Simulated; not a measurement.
**CH2 on Zr(0001), bridge start, 2x2 cell: photoemission fingerprints**

What would XPS and UPS show for CH2 on Zr(0001), bridge start, 2x2 cell?

Calculated with an electronic-structure code; DFT, PBE, plane-wave PAW, default files, scalar-relativistic.

Most raw output is cut from this account.

## 1. Set-up

The cell holds 4 atoms: 4 Zr. Cell: a = 3.230 Å, b = 3.230 Å, c = 22.755 Å, α = 90.0°, β = 90.0°, γ = 60.0°. It derives from Zr. Vacuum lies along c.

## 2. The clean face

The clean face is the reference for what the added atoms change.

Input file input.yaml:

```yaml
crystal:
  lattice:
    - [3.23, 0.0, 0.0]
    - [1.615, 2.7972620542, 0.0]
    - [0.0, 0.0, 22.755]
  atoms:
    - { symbol: Zr, position: [0.0, 0.0, 0.670402109] }
    - { symbol: Zr, position: [0.666666667, 0.666666667, 0.556800703] }
    - { symbol: Zr, position: [0.0, 0.0, 0.443199297] }
    - { symbol: Zr, position: [0.666666667, 0.666666667, 0.329597891] }
kpoints:
  mp_grid: { grid: [18, 18, 1] }
scf:
  occupations: { method: fermi_dirac, width: 0.05 }
  n_extra_bands: 12
hamiltonian:
  xc: pbe
  pseudopotentials: { kind: paw }
output:
  forces: true
  write_potential: true
  volumetric_format: []
  dos:
    projected: true
    de: 0.05
    e_range: [-30, 12]
    method: { smearing: { sigma: 0.1, scheme: gaussian } }
efield:
  axis: 3
  dipole_correction: true
relax:
  f_tol: 0.03
  max_steps: 50
  constraints: [{ sites: [2, 3] }]
```

Command:

```
dft run input.yaml --threads 8 --pin off --max-ram 20480MiB --backend cpu --events-out ev --progress --plain --runs-dir out
```

Wall time 14 s (8 threads of Intel Xeon Platinum 8259CL at 2.50GHz (Skylake/Cascade Lake), shared host); peak memory 0.89 GiB; 76 s of CPU time.

The steps of the relaxation:

```
step  energy less that of the first step (eV)  largest force component (eV/Å)
   1                                   0.0000                          0.6210
   2                                  -0.0241                          0.5316
   3                                  -0.0446                          0.0689
   4                                  -0.0452                          0.0247
```

The run keeps the 6 symmetry operations that it works with, so distortions that break them were not tested.

The atoms that moved most (Å):

```
atom     dx     dy      dz  length
 Zr2  0.000  0.000   0.090   0.090
 Zr1  0.000  0.000  -0.063   0.063
```

The relaxed structure:

```xyz
4
Lattice="3.2300 0.0000 0.0000 1.6150 2.7973 0.0000 0.0000 0.0000 22.7550" Properties=species:S:1:pos:R:3
Zr    0.0000    0.0000   15.1916
Zr    3.2300    1.8648   12.7604
Zr    0.0000    0.0000   10.0850
Zr    3.2300    1.8648    7.5000
```

Numbers from this step:

- free energy: -16733.4937 eV
- energy at zero smearing: -16733.4638 eV
- smearing term TS: 0.05965 eV
- Fermi energy: 4.186 eV
- symmetry operations: 6
- zero of energy: Fermi level
- share of occupied states in no projected shell: 0.0069 of the occupied states in the window
- DOS at the Fermi level: 7.377 states/eV/cell
- work function, upper face: 4.159 eV
- work function, lower face: 4.181 eV

Maxima picked by a test of local sharpness, so broad peaks and shoulders can be missing; peaks within 0.45 eV of a curve's cut are left out. Valence peaks, by row:

```
photon energy (eV)  binding energy (eV)  height (% of the maximum within 13 eV)  main shell  its share (%)
              21.2                  0.9                                     100       Zr 4d          99.73
                60                 26.8                                   227.1       Zr 4p          99.48
                60                  0.9                                     100       Zr 4d          95.92
               250                 26.8                                   157.4       Zr 4p          99.29
               250                  0.9                                     100       Zr 4d          97.48
              1487                 26.8                                   576.3       Zr 4p          99.78
              1487                 1.95                                   76.07       Zr 4d          87.53
              1487                 0.85                                     100       Zr 4d          92.95
              8048                 26.8                                    1444       Zr 4p          99.81
              8048                  2.4                                     100       Zr 5s          74.44
              8048                  0.8                                   79.02       Zr 4d          47.45
```

The planar mean, electrostatic potential oscillates, so the rows of the table below give means over windows of 1 Å about each position, cut where the curve ends. Its maxima inside the range that stand out by 2 % of the span (Å: eV): 8.8: -0.0689, 11.4: 0.223, 13.9: -1.02. Its minima: 7.5: -18.1, 10.1: -17.9, 12.8: -17.8, 15.2: -18.1.

From the Fermi level. Planar mean, electrostatic potential against z; means over each step:

z (Å), planar mean, electrostatic potential (eV) and a bar from the least value:
```
        0        4.2 ##############################
        1        4.2 ##############################
        2        4.2 ##############################
        3        4.2 ##############################
        4        4.1 ##############################
        5        3.9 #############################
        6        1.6 ##########################
        7      -10.9 #######
        8      -10.5 #######
        9       -2.3 ####################
       10      -15.2 
       11       -4.0 #################
       12       -6.2 ##############
       13      -14.0 ##
       14       -2.7 ###################
       15      -14.7 #
       16       -5.7 ###############
       17        2.8 ############################
       18        4.0 ##############################
       19        4.1 ##############################
       20        4.2 ##############################
       21        4.2 ##############################
       22        4.2 ##############################
```

The spectra weight each projected shell by its atomic cross section (Dirac–Hartree–Slater) and angular factor, for linear light with the analyser at 0° from the polarisation. Broadening, on top of any smearing of the DOS itself: a Gaussian of 0.45 eV and a Lorentzian of 0.2 eV plus 0.08 times the binding energy (full widths), Fermi edge at 77 K. Each atom is damped by exp[−depth/(λ cos θ)], θ = 0° from the normal, λ from the universal curve. Curves are cut 10 eV under the photon energy, above any shell that the free atom's threshold puts out of reach, or at the lower edge of the window: 11.2 eV at 21.2 eV, 29.1 eV at 60 eV, 29.1 eV at 250 eV, 29.1 eV at 1486.7 eV and 29.1 eV at 8047.8 eV. Dipole terms alone, which is rough above 3 keV; no background, satellites or final-state effects.

Share of each shell in the spectrum's area (%), by photon energy:

```
shell  21.2 eV  60 eV  250 eV  1486.7 eV  8047.8 eV
Zr 5s      0.3    2.2     1.7        1.5        4.7
Zr 4p      0.0   74.8    67.7       88.1       93.5
Zr 4d     99.5   23.0    30.5       10.3        1.8
```

Cross sections used, in Mb an electron:

```
shell  21.2 eV  60 eV  250 eV  1486.7 eV  8047.8 eV
Zr 5s    0.033  0.028  0.0044     2.2e-4     7.7e-6
Zr 4p        -   0.21   0.038     0.0024     3.5e-5
Zr 4d      5.5  0.081   0.033     5.6e-4     1.5e-6
```

At the Fermi level the DOS is 7.38 states/eV a cell, and on the broadened curves Zr 4d holds 86 % of the total there.

## 3. Relaxing the atoms

System of this step: Zr16H2C. The cell holds 19 atoms: 2 H, 1 C and 16 Zr. Its edges and angles: a = 6.460 Å, b = 6.460 Å, c = 24.825 Å, α = 90.0°, β = 90.0°, γ = 60.0°. It derives from Zr. How the cell was made: adsorbate; added: CH2; site: bridge; coverage 0.25 monolayer; cell: 2x2; on one face. Regions: ad, 3 atoms (2 H and 1 C); L1, 4 atoms (4 Zr); L2, 4 atoms (4 Zr); L3, 4 atoms (4 Zr); rest, 4 atoms (4 Zr). Vacuum lies along c.

Levels and vacuum steps follow bond lengths, so the atoms are relaxed first. 8 atoms are held to stand for the bulk. A dipole correction cancels the field between unlike faces.

Input file input.yaml:

```yaml
crystal:
  lattice:
    - [6.46, 0.0, 0.0]
    - [3.23, 5.5945241084, 0.0]
    - [0.0, 0.0, 24.825]
  atoms:
    - { symbol: H, position: [0.390115634, 0.0, 0.697885196] }
    - { symbol: H, position: [0.111939567, 0.0, 0.697885196] }
    - { symbol: C, position: [0.252236908, 0.0, 0.672910373] }
    - { symbol: Zr, position: [0.0, 0.0, 0.614501511] }
    - { symbol: Zr, position: [0.5, 0.0, 0.614501511] }
    - { symbol: Zr, position: [0.0, 0.5, 0.614501511] }
    - { symbol: Zr, position: [0.5, 0.5, 0.614501511] }
    - { symbol: Zr, position: [0.833333333, 0.333333333, 0.510372608] }
    - { symbol: Zr, position: [0.333333333, 0.333333333, 0.510372608] }
    - { symbol: Zr, position: [0.833333333, 0.833333333, 0.510372608] }
    - { symbol: Zr, position: [0.333333333, 0.833333333, 0.510372608] }
    - { symbol: Zr, position: [0.0, 0.0, 0.406243706] }
    - { symbol: Zr, position: [0.5, 0.0, 0.406243706] }
    - { symbol: Zr, position: [0.0, 0.5, 0.406243706] }
    - { symbol: Zr, position: [0.5, 0.5, 0.406243706] }
    - { symbol: Zr, position: [0.833333333, 0.333333333, 0.302114804] }
    - { symbol: Zr, position: [0.333333333, 0.333333333, 0.302114804] }
    - { symbol: Zr, position: [0.833333333, 0.833333333, 0.302114804] }
    - { symbol: Zr, position: [0.333333333, 0.833333333, 0.302114804] }
kpoints:
  mp_grid: { grid: [6, 6, 1] }
scf:
  occupations: { method: fermi_dirac, width: 0.05 }
  n_extra_bands: 15
hamiltonian:
  xc: pbe
  pseudopotentials: { kind: paw }
output:
  forces: true
  write_potential: true
  volumetric_format: []
efield:
  axis: 3
  dipole_correction: true
relax:
  f_tol: 0.03
  max_steps: 45
  constraints: [{ sites: [11, 12, 13, 14, 15, 16, 17, 18] }]
```

Run time: 5.6 min. Hardware: 8 threads; peak memory 4.4 GiB; 44 min of CPU time.

Relaxation path:

```
step  energy less that of the first step (eV)  largest force component (eV/Å)
   1                                   0.0000                          0.9776
   2                                  -0.1082                          0.6963
   3                                  -0.2104                          0.2813
   4                                  -0.2154                          0.0594
   5                                  -0.2169                          0.0809
   6                                  -0.2180                          0.0799
   7                                  -0.2223                          0.1112
   8                                  -0.2255                          0.2372
   9                                  -0.2170                          0.2341
  10                                  -0.2341                          0.1122
  11                                  -0.2402                          0.0465
  12                                  -0.2422                          0.0986
  13                                  -0.2436                          0.0563
  14                                  -0.2444                          0.0346
  15                                  -0.2445                          0.0148
```

Relaxation step 9 was tried and not accepted.

The atoms that moved most (Å):

```
atom      dx      dy      dz  length
  H1  -0.027  -0.680   0.149   0.696
  H2   0.013  -0.676   0.149   0.692
  C3  -0.015  -0.666   0.082   0.671
 Zr6   0.000   0.014  -0.190   0.190
Zr11   0.000   0.040   0.111   0.118
Zr10   0.000   0.069   0.059   0.091
 Zr8  -0.036   0.023   0.065   0.078
 Zr9   0.035   0.022   0.065   0.077
```

Numbers from this step:

* free energy: -67217.8198 eV
* energy at zero smearing: -67217.7194 eV
* smearing term TS: 0.2008 eV
* Fermi energy: 3.787 eV
* symmetry operations: 1
* work function, upper face: 3.634 eV
* work function, lower face: 4.179 eV

The relaxation ends 13 meV an atom lower, with a largest force component of 0.015 eV/Å on the free atoms. Between step 2 and this run (19 atoms) the value for the work function, upper face moves from 4.16 eV to 3.63 eV (-13 %).

## 4. Layer-resolved bands, DOS and potential

This is the main run. States are solved along the surface zone's path and weighed by where they lie along the normal, since photoemission sees the top layers. The cell holds 4 small cells, so the bands are unfolded.

Input file input.yaml:

```yaml
crystal:
  lattice:
    - [6.46, 0.0, 0.0]
    - [3.23, 5.5945241084, 0.0]
    - [0.0, 0.0, 24.825]
  atoms:
    - { symbol: H, position: [0.4466958966, -0.1215077686, 0.703881343] }
    - { symbol: H, position: [0.1743713813, -0.1207901147, 0.703872473] }
    - { symbol: C, position: [0.3094829813, -0.1189977249, 0.6761995298] }
    - { symbol: Zr, position: [0.0082605912, -0.0037673188, 0.6169376533] }
    - { symbol: Zr, position: [0.4958801821, -0.0041513246, 0.6169249196] }
    - { symbol: Zr, position: [-0.0012838574, 0.5025105366, 0.6068589713] }
    - { symbol: Zr, position: [0.4942373011, 0.5111045257, 0.6155246944] }
    - { symbol: Zr, position: [0.8257768322, 0.3373707886, 0.5129947687] }
    - { symbol: Zr, position: [0.3367793146, 0.337271624, 0.5129970879] }
    - { symbol: Zr, position: [0.8271961981, 0.8456515901, 0.5127560087] }
    - { symbol: Zr, position: [0.3297595556, 0.8404242594, 0.5148529964] }
    - { symbol: Zr, position: [0.0, 0.0, 0.406243706] }
    - { symbol: Zr, position: [0.5, 0.0, 0.406243706] }
    - { symbol: Zr, position: [0.0, 0.5, 0.406243706] }
    - { symbol: Zr, position: [0.5, 0.5, 0.406243706] }
    - { symbol: Zr, position: [0.833333333, 0.333333333, 0.302114804] }
    - { symbol: Zr, position: [0.333333333, 0.333333333, 0.302114804] }
    - { symbol: Zr, position: [0.833333333, 0.833333333, 0.302114804] }
    - { symbol: Zr, position: [0.333333333, 0.833333333, 0.302114804] }
kpoints:
  mp_grid: { grid: [6, 6, 1] }
scf:
  occupations: { method: fermi_dirac, width: 0.05 }
  n_extra_bands: 25
hamiltonian:
  xc: pbe
  pseudopotentials: { kind: paw }
output:
  forces: true
  write_potential: true
  volumetric_format: []
  efg: { contact_densities: true }
  dos:
    projected:
      site_lists:
        adsorbate: [0, 1, 2]
        layer_1: [3, 4, 5, 6]
        layer_2: [7, 8, 9, 10]
        layer_3: [11, 12, 13, 14]
        other_layers: [15, 16, 17, 18]
    de: 0.05
    e_range: [-30, 12]
    method: { smearing: { sigma: 0.15, scheme: gaussian } }
  eigenstates:
    kpoints:
      - [0.33333333, -0.33333333, 0.0]
      - [0.25, -0.375, 0.0]
      - [0.16666667, -0.41666667, 0.0]
      - [0.08333333, -0.45833333, 0.0]
      - [0.0, 0.5, 0.0]
      - [-0.08333333, 0.45833333, 0.0]
      # [... 29 more points ...]
      - [0.25, 0.5, 0.0]
      - [0.29166667, -0.41666667, 0.0]
    e_range: [-8.0, 4.0]
    unfold:
      supercell_matrix: [[2, 0, 0], [0, 2, 0], [0, 0, 1]]
      layers:
        axis: 3
        edges: [0.140987, 0.432871, 0.432971, 0.570199, 0.570299, 0.865008]
efield:
  axis: 3
  dipole_correction: true
```

Wall time 96 s (8 threads); peak memory 6.8 GiB; 12 min of CPU time.

Numbers from this step:

```yaml
fermi_energy: 3.789 eV
share_of_occupied_states_in_no_projected_shell: 0.007 of the occupied states in the window
dos_at_the_fermi_level: 24.94 states/eV/cell
```

A(k,E), total over k along the path and E. Zero: Fermi level.

Values in eV⁻¹, 12 rows by 16 columns, each cell a mean:
```
0.8 1.7 2.9 2.3 3.7 6.9 8.5 8.0 5.7 3.0 3.3 4.4 4.0 3.4 1.8 0.8
4.3 3.8 3.0 2.9 3.7 5.3 5.2 5.4 4.6 3.2 3.2 2.2 1.9 3.0 3.6 4.2
3.6 3.9 3.5 3.5 3.9 2.1 1.4 1.5 2.9 3.7 1.9 1.1 1.1 1.4 3.3 3.6
5.3 3.8 3.7 3.4 1.0 0.3 0.3 0.3 0.4 1.6 2.7 2.6 2.4 2.5 3.5 5.2
2.0 3.3 2.8 1.7 1.5 0.3 0.2 0.2 0.7 2.0 2.3 2.3 2.3 2.9 3.4 2.0
0.4 0.4 1.2 1.6 1.2 1.8 1.2 1.4 1.7 1.2 2.0 3.0 3.3 2.4 0.6 0.4
0.1 0.2 0.2 1.0 1.1 1.0 1.2 1.1 1.1 1.3 0.9 0.3 0.4 0.3 0.2 0.1
0.2 0.2 0.2 0.3 1.2 1.0 1.0 1.0 1.1 0.8 0.2 0.1 0.1 0.1 0.1 0.2
0.1 0.1 0.1 0.1 0.3 1.2 1.6 1.6 0.8 0.2 0.2 0.2 0.2 0.2 0.1 0.1
0.0 0.0 0.0 0.0 0.0 0.1 0.2 0.1 0.1 0.0 0.0 0.0 0.0 0.0 0.0 0.0
0.3 0.3 0.3 0.3 0.3 0.2 0.2 0.2 0.2 0.3 0.3 0.3 0.3 0.3 0.3 0.3
0.1 0.1 0.1 0.1 0.1 0.1 0.0 0.1 0.1 0.1 0.1 0.1 0.1 0.1 0.1 0.1
```
Columns: k along the path (Å⁻¹) from 0 to 3.07; rows upwards: E (eV) from -7.7 to 1.50.

A(k,E), top over k along the path and E. Zero: Fermi level.

Ten even steps from '_' (0.01 eV⁻¹) to '@' (2.69 eV⁻¹), each cell a mean:
```
........::::::..--++++++++++++**==::::..::--======--::......
::::::----::::::::--**%%@@@@##++--------====------------::::
::::::::..::::----==**********++--::::::::::....::----::::::
++++==--::::::--====--::::::--====------::..........::--==++
::--========------::..______....::----..____________..::--::
--::::----====--::..____________..::::::..............::::--
----::::::::::..____________________..::::::......::::------
::--::::::::....__________________......::::::::::--::::::::
__....::::........______________..::::::::::::::::::::::..__
________......__......________......__......::::::::..______
__________..........::::....::::........::::..........______
________________..____........____..__..____....____________
____________________________________________________________
____________________________________________________________
................::....______....::::....________________....
__________________..::......::..____________________________
______________________......________________________________
____________________________________________________________
____________________________________________________________
........................__..................................
____________________________________________________________
____________________________________________________________
```
Columns: k along the path (Å⁻¹) from 0 to 3.07; rows upwards: E (eV) from -7.7 to 1.50.

A(k,E), middle over k along the path and E. Zero: Fermi level.

Ten even steps from '0' (0.00 eV⁻¹) to '9' (3.44 eV⁻¹), each cell a mean:
```
001222224765455653222343211000
000122222258997433345433321100
111112222344444322221111231111
433332222321112322111111124334
122211123321111233210000012321
443333332100000013332222222344
754333210000000000122222222367
454222210000000000111111112344
113531111000000012222111124421
000022101110000110012344542000
000002110012121100113222100000
000000201000000001120000000000
000000010110000101100000000000
000000001001111011000000000000
000000000100000110000000000000
000000000011011100000000000000
000000000001110000000000000000
000000000000000000000000000000
000000000000000000000000000000
000000000000000000000000000000
000000000000000000000000000000
000000000000000000000000000000
```
Columns: k along the path (Å⁻¹) from 0 to 3.07; rows upwards: E (eV) from -7.7 to 1.50.

A(k,E), bottom over k along the path and E. Zero: Fermi level.

Ten even steps from '_' (0.00 eV⁻¹) to '@' (5.73 eV⁻¹), each cell a mean:
```
______..::::....--++++======++**==........----------..______
______..::......::::++%%@@@@##==::::::::==--::::::::--..____
::----::..::::::::--++======++==--::::::..........::--==--::
##**==--::....::--==--::::::--==--------::........::::::++##
....::--::::------::..........::----..______________..::::..
--------++++==--..______________..::--::..............::----
==----------::______________________..::::::::::::::::--====
::----..........____________________................::::::::
____..::::..__....________________....::::::....::----::..__
________......__....__________......__..::----==--::..______
____________....__..............____............____________
____________..__..____........__........____________________
______________..__....________..____________________________
________________..____......____..__________________________
__________________....______....____________________________
______________________......________________________________
____________________________________________________________
____________________________________________________________
____________________________________________________________
____________________________________________________________
____________________________________________________________
____________________________________________________________
```
Columns: k along the path (Å⁻¹) from 0 to 3.07; rows upwards: E (eV) from -7.7 to 1.50.

[end of part 1 of 3]

[Logs are printed without paths, hosts, clocks, repeated set-up lines and the standing remarks that a program may print on its own settings, such as how far it seeks lower states.]

[Hosts, paths, dates, database ids (printed as entryN), source tags and the programs' standing remarks are cut or masked in the printed files.]

[Maps of the electrostatic potential energy from the program leave out the sawtooth potential of an applied field or a dipole correction, so their vacuum need not be flat; work functions include it.]
